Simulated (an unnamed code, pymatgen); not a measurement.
**Powder pattern of Mg₂CoS₄**

Space group C2/m (no. 12), a = 11.5867 Å, b = 3.6281 Å, c = 6.3963 Å, β = 117.47°.

| site | atom | x | y | z |
| --- | --- | --- | --- | --- |
| 2a | Co | 0 | 0 | 0 |
| 4i | S | 0.6302 | 0 | 0.9992 |
| 4i | S | 0.9047 | 0 | 0.6033 |
| 4i | Mg | 0.7049 | 0 | 0.6831 |

A made-up structure: cell and coordinates come from a PBE relaxation of a made-up starting structure.

Predict the lines for Ag Kα (mean) X-rays, λ = 0.560885 Å, 2° to 17° (lines of intensity 2 or more), with no thermal factor.

| 2θ (°) | d (Å) | I | hkl |
| --- | --- | --- | --- |
| 5.665 | 5.6754 | 61.0 | 001 |
| 6.207 | 5.1797 | 77.6 | 2 0 -1 |
| 6.255 | 5.1404 | 24.4 | 200 |
| 9.403 | 3.4213 | 40.2 | 110 |
| 10.114 | 3.1815 | 14.0 | 2 0 -2 |
| 10.202 | 3.1542 | 9.3 | 201 |
| 10.210 | 3.1518 | 20.6 | 1 1 -1 |
| 11.112 | 2.8965 | 36.8 | 4 0 -1 |
| 11.343 | 2.8377 | 47.9 | 002 |
| 11.709 | 2.7494 | 55.2 | 111 |
| 12.249 | 2.6285 | 84.8 | 3 1 -1 |
| 12.433 | 2.5898 | 34.8 | 4 0 -2 |
| 12.528 | 2.5702 | 2.5 | 400 |
| 12.927 | 2.4913 | 100.0 | 310 |
| 13.590 | 2.3702 | 4.2 | 1 1 -2 |
| 14.060 | 2.2914 | 9.6 | 3 1 -2 |
| 15.200 | 2.1204 | 13.2 | 2 0 -3 |
| 15.298 | 2.1069 | 28.6 | 202 |
| 15.780 | 2.0430 | 30.9 | 311 |
| 15.834 | 2.0360 | 39.1 | 112 |
| 15.980 | 2.0176 | 2.6 | 401 |
| 16.585 | 1.9444 | 88.6 | 5 1 -1 |
| 16.916 | 1.9066 | 18.1 | 6 0 -2 |
| 16.969 | 1.9007 | 3.6 | 6 0 -1 |

The strongest lines are 310 at 12.93°, 5 1 -1 at 16.59° and 3 1 -1 at 12.25°. Calculated with pymatgen: kinematic powder X-ray diffraction, neutral independent atoms without anomalous dispersion, Lorentz-polarisation factor of an unpolarised beam without monochromator.

Intensity goes as |F|² × multiplicity × Lorentz-polarisation factor, with F = Σ f exp(−B s²) × Σ exp 2πi(hx + ky + lz) over the elements, s = sin θ/λ (f in electrons):

| hkl | s (Å⁻¹) | Co: f·T × phase sum | S: f·T × phase sum | Mg: f·T × phase sum | abs F | m | LP | I |
| --- | --- | --- | --- | --- | --- | --- | --- | --- |
| 310 | 0.201 | 21.08 × (2.00) | 11.10 × (2.20) | 8.73 × (3.00) | 92.7 | 4 | 154.9 | 100.0 |
| 200 | 0.097 | 24.84 × (2.00) | 14.26 × (1.20) | 10.53 × (-3.38) | 31.2 | 2 | 668.9 | 24.4 |
| 3 1 -1 | 0.190 | 21.46 × (2.00) | 11.38 × (6.17) | 8.88 × (-3.64) | 80.9 | 4 | 172.7 | 84.8 |

For 310, |F| is 56 % of what all atoms in phase would give; for 200 it is 15 %.

Predict the lines for neutrons of λ = 1.225 Å, 10° to 45° (lines of intensity 2 or more), with isotropic B of 1.06 Å² (Co), 1 Å² (S) and 1.63 Å² (Mg).

| 2θ (°) | d (Å) | I | hkl |
| --- | --- | --- | --- |
| 13.582 | 5.1797 | 3.5 | 2 0 -1 |
| 13.687 | 5.1404 | 18.3 | 200 |
| 22.200 | 3.1815 | 17.5 | 2 0 -2 |
| 22.394 | 3.1542 | 10.8 | 201 |
| 22.412 | 3.1518 | 30.7 | 1 1 -1 |
| 24.416 | 2.8965 | 21.5 | 4 0 -1 |
| 25.744 | 2.7494 | 100.0 | 111 |
| 27.360 | 2.5898 | 62.8 | 4 0 -2 |
| 28.465 | 2.4913 | 64.5 | 310 |
| 29.952 | 2.3702 | 24.3 | 1 1 -2 |
| 33.801 | 2.1069 | 11.3 | 202 |
| 34.892 | 2.0430 | 13.5 | 311 |
| 35.015 | 2.0360 | 34.7 | 112 |
| 35.346 | 2.0176 | 17.8 | 401 |
| 36.722 | 1.9444 | 56.2 | 5 1 -1 |
| 37.477 | 1.9066 | 13.0 | 6 0 -2 |
| 37.724 | 1.8946 | 16.1 | 5 1 -2 |
| 37.782 | 1.8918 | 39.8 | 003 |
| 39.085 | 1.8311 | 81.4 | 3 1 -3 |
| 39.466 | 1.8141 | 52.5 | 020 |
| 40.046 | 1.7889 | 17.3 | 510 |
| 41.961 | 1.7107 | 3.1 | 220 |
| 42.794 | 1.6789 | 4.8 | 5 1 -3 |

The strongest lines are 111 at 25.74°, 3 1 -3 at 39.09° and 310 at 28.46°. These are simulated lines (pymatgen; kinematic powder neutron diffraction, constant wavelength, bound coherent scattering lengths of natural elements, Lorentz factor 1/(sin² θ cos θ), nuclear scattering alone).

Scattering powers: Co Z = 27, b = 2.49 fm, S Z = 16, b = 2.847 fm and Mg Z = 12, b = 5.375 fm.

Run times and hardware (Mg2CoS4), all on 4 threads of Arm Neoverse V2, shared host:

| program | run | level | atoms | k-mesh | cutoff | wall time |
| --- | --- | --- | --- | --- | --- | --- |
| pymatgen | X-ray powder pattern | – | – | – | – | 1.3 s |
| pymatgen | neutron powder pattern | – | – | – | – | 1.3 s |
| unnamed code | cell relaxation | PBE, spin-polarised | 7 | 8×8×5 | 420 eV | 2.5 min |

[A formula made up here can match a known compound.]
